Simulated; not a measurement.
# Calculated records

**Li2ScBr4, from a guessed structure to a relaxed one**

It takes space group R-3m (No. 166, trigonal). The conventional cell has a = 4.043 Å, b = 4.043 Å, c = 43.891 Å, α = 90.00°, β = 90.00°, γ = 120.00°. Nearest to Br lie 4 Li at 2.42 to 2.63 Å. Br has 3 Sc at 2.80 Å nearest. Nearest to Sc lie 6 Br at 2.80 Å. Nearest to Li lie 4 Br at 2.42 to 2.63 Å. Farther neighbours and most contacts between anions are not listed.

```
Br Sc Li
1.0
     2.02129    1.16699   14.63023
    -2.02129    1.16699   14.63023
     0.00000   -2.33399   14.63023
Br Sc Li
4 1 2
Cartesian
  0.0000 0.0000 38.2138
  0.0000 0.0000 16.1817
  0.0000 0.0000 27.7090
  0.0000 0.0000 5.6769
  0.0000 0.0000 0.0000
  0.0000 0.0000 35.5829
  0.0000 0.0000 8.3078
```

```yaml
method: DFT, PBE, plane-wave PAW, files of the set soft_1, scalar-relativistic, no spin, cell and ions relaxed at zero pressure; PAW set soft_1 (and 1 further level or step)
program: unnamed code
settings_of_one_run: cutoff 420 eV, 7×7×7 k-mesh, Fermi-Dirac occupations, smearing width 0.05 eV, PAW set soft 1
cost: 2 runs, 41 s in all on 4 threads of Intel Xeon 6975P-C (Granite Rapids), shared host (the runs of this entry)
notes: This run has no spin polarisation although its electron count is odd. Bands cross the Fermi level, so it is a metal or semimetal at this level. The electron count is odd, which forces that without spin polarisation or a larger cell.
space_group_relaxed: R-3m
conventional_cell: a = 4.043, b = 4.043, c = 43.891 Å; α = 90.0°, β = 90.0°, γ = 120.0°
volume_per_atom: 29.58 Å³ (guess 28.30)
```

Li2ScBr4 relaxes to R-3m with a = 4.043, b = 4.043 and c = 43.891 Å. The guessed volume was 4 % too small.

## A hypothetical structure for Li2ScBr4

The structure is tetragonal, space group I4/mmm (No. 139). Conventional cell: a = 5.464 Å, b = 5.464 Å, c = 11.414 Å, α = 90.00°, β = 90.00°, γ = 90.00°. Nearest to Br lie 2 Sc at 2.73 Å and 2 Li at 2.85 Å. Nearest to Br lie 4 Li at 2.73 Å and 1 Sc at 2.76 Å. Nearest to Sc lie 6 Br at 2.73 to 2.76 Å. Nearest to Li lie 6 Br at 2.73 to 2.85 Å. Farther neighbours and most contacts between anions are not listed.

```xyz
7
Lattice="-2.7321 2.7321 5.7070 2.7321 -2.7321 5.7070 2.7321 2.7321 -5.7070" Properties=species:S:1:pos:R:3 pbc="T T T"
Br    0.0000    2.7321    0.0000
Br    2.7321    0.0000    0.0000
Br    0.0000    0.0000    2.7633
Br    0.0000    0.0000    8.6507
Sc    0.0000    0.0000    0.0000
Li    0.0000    2.7321    2.8535
Li    2.7321    0.0000    2.8535
```

```yaml
method: DFT, PBE, plane-wave PAW, files of the set soft_1, scalar-relativistic, no spin, cell and ions relaxed at zero pressure; PAW set soft_1 (and 1 further level or step)
program: unnamed code
settings_of_one_run: cutoff 420 eV, 7×7×7 k-mesh, Fermi-Dirac occupations, smearing width 0.05 eV, PAW set soft 1
cost: 2 runs, 14 s in all on 4 threads of Intel Xeon 6975P-C (Granite Rapids), shared host (the runs of this entry)
notes: This run has no spin polarisation although its electron count is odd. Bands cross the Fermi level, so it is a metal or semimetal at this level. The electron count is odd, which forces that without spin polarisation or a larger cell.
space_group_relaxed: I4/mmm
conventional_cell: a = 5.464, b = 5.464, c = 11.414 Å; α = 90.0°, β = 90.0°, γ = 90.0°
volume_per_atom: 24.34 Å³ (guess 27.14)
```

Li2ScBr4 relaxes to I4/mmm with a = 5.464, b = 5.464 and c = 11.414 Å. The guessed volume was 11 % too large.

### A hypothetical structure for Li2ScBr4

It takes space group P-42m (No. 111, tetragonal). The conventional cell has a = 5.927 Å, b = 5.927 Å, c = 6.188 Å, α = 90.00°, β = 90.00°, γ = 90.00°. Nearest to Br lie 2 Li at 2.56 Å and 1 Sc at 2.65 Å. Sc has 4 Br at 2.65 Å nearest. Nearest to Li lie 4 Br at 2.56 Å. Farther neighbours and most contacts between anions are not listed.

```yaml
method: DFT, PBE, plane-wave PAW, files of the set soft_1, scalar-relativistic, no spin, cell and ions relaxed at zero pressure; PAW set soft_1 (and 1 further level or step)
program: unnamed code
settings_of_one_run: cutoff 420 eV, 5×5×4 k-mesh, Fermi-Dirac occupations, smearing width 0.05 eV, PAW set soft 1
cost: 2 runs, 19 s in all on 4 threads of Intel Xeon 6975P-C (Granite Rapids), shared host (the runs of this entry)
notes: This run has no spin polarisation although its electron count is odd. Bands cross the Fermi level, so it is a metal or semimetal at this level. The electron count is odd, which forces that without spin polarisation or a larger cell.
space_group_relaxed: P-42m
conventional_cell: a = 5.927, b = 5.927, c = 6.188 Å; α = 90.0°, β = 90.0°, γ = 90.0°
volume_per_atom: 31.06 Å³ (guess 32.57)
```

Li2ScBr4 relaxes to P-42m with a = 5.927, b = 5.927 and c = 6.188 Å. The guessed volume was 5 % too large.

## Li2ScBr4: relaxing a made-up structure

The structure is tetragonal, space group I-4 (No. 82). Conventional cell: a = 6.202 Å, b = 6.202 Å, c = 11.470 Å, α = 90.00°, β = 90.00°, γ = 90.00°. Nearest to Br lie 2 Li at 2.55 to 2.57 Å and 1 Sc at 2.65 Å. Nearest to Sc lie 4 Br at 2.65 Å. Nearest to Li lie 4 Br at 2.55 Å. Li has 4 Br at 2.57 Å nearest. Farther neighbours and most contacts between anions are not listed.

```yaml
method: DFT, PBE, plane-wave PAW, files of the set soft_1, scalar-relativistic, no spin, cell and ions relaxed at zero pressure; PAW set soft_1 (and 1 further level or step)
program: unnamed code
settings_of_one_run: cutoff 420 eV, 6×6×6 k-mesh, Fermi-Dirac occupations, smearing width 0.05 eV, PAW set soft 1
cost: 2 runs, 30 s in all on 4 threads of Intel Xeon 6975P-C (Granite Rapids), shared host (the runs of this entry)
notes: This run has no spin polarisation although its electron count is odd. Bands cross the Fermi level, so it is a metal or semimetal at this level. The electron count is odd, which forces that without spin polarisation or a larger cell.
space_group_relaxed: I-4
conventional_cell: a = 6.202, b = 6.202, c = 11.470 Å; α = 90.0°, β = 90.0°, γ = 90.0°
volume_per_atom: 31.52 Å³ (guess 32.71)
```

Li2ScBr4 relaxes to I-4 with a = 6.202, b = 6.202 and c = 11.470 Å. The guessed volume was 4 % too large.

[Logs are printed without paths, hosts, clocks, repeated set-up lines and the standing remarks that a program may print on its own settings, such as how far it seeks lower states.]

[Hosts, paths, dates, database ids (printed as entryN), source tags and the programs' standing remarks are cut or masked in the printed files.]
